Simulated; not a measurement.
### VSe2 monolayer (1T): from the cell to its phonons

The cell holds 3 atoms: 1 V and 2 Se. Its edges and angles: a = 3.263 Å, b = 3.263 Å, c = 29.927 Å, α = 90.0°, β = 90.0°, γ = 120.0°. Vacuum lies along c.

```yaml
method: DFT PBEsol, scalar-relativistic, plane waves, PAW
program: unnamed code
settings_of_one_run: cutoff 420 eV, 20×20×1 k-mesh, 4×4×1 q-mesh, Gaussian occupations, smearing width 0.15 eV, collinear spin, starting moments 0.38 0 0 μB
cost: 4 runs, 18 min in all on 8 threads of Arm Neoverse V2, shared host (the runs of this entry)
notes: The run is spin-polarised, with a total moment of 0.37 μB a cell (absolute 0.48). Values taken over the cell’s volume include its vacuum. The program’s warnings: eigensolver not converged and symmetry narrowed by fft grid. The ferromagnetic order comes from parallel starting moments and need not be the ground state. With no gap, or one that is small against the smearing, the frequencies hang on the k mesh and the smearing, most of all near Kohn anomalies. In a sheet or slab the interpolated bending branch near Γ is rough, since the rotational sum rule isn’t imposed. A phonon run warned that its eigensolver left some bands unconverged in a pass. The starting cell was built on a prototype and not taken from a measurement. These are harmonic frequencies at zero temperature: anharmonic shifts, linewidths and thermal expansion are left out.
space_group_after_relaxation_within_0p01_a: P-3m1
area_per_atom: 3.07 Å²
electronic_character: no gap on this mesh
highest_optical_mode_at_the_zone_centre_no_lo_to_term: 367 cm⁻¹
lowest_optical_zone_centre_mode: 145 cm⁻¹
lowest_mode_on_the_q_mesh_acoustic_modes_at_gamma_apart: 17.0 cm⁻¹
highest_frequency_on_the_path_or_at_a_solved_wavevector: 367 cm⁻¹
zero_point_energy_per_atom: 31.6 meV
heat_capacity_at_300_k: 23.4 J/(mol atoms K)
vibrational_entropy_at_300_k: 34.6 J/(mol atoms K)
imaginary_modes_on_the_4x4x1_q_mesh: none
net_magnetic_moment_of_the_cell_as_run: 0.379 μB
```

The structure is a minimum as far as tested: no mode is imaginary at the 4 irreducible wavevectors of the 4×4×1 mesh, and the softest away from the acoustic zeros lies at 17 cm⁻¹. The optical modes at Γ span 145 to 367 cm⁻¹.

[Logs are printed without paths, hosts, clocks, repeated set-up lines and the standing remarks that a program may print on its own settings, such as how far it seeks lower states.]

[Hosts, paths, dates, database ids (printed as entryN), source tags and the programs' standing remarks are cut or masked in the printed files.]
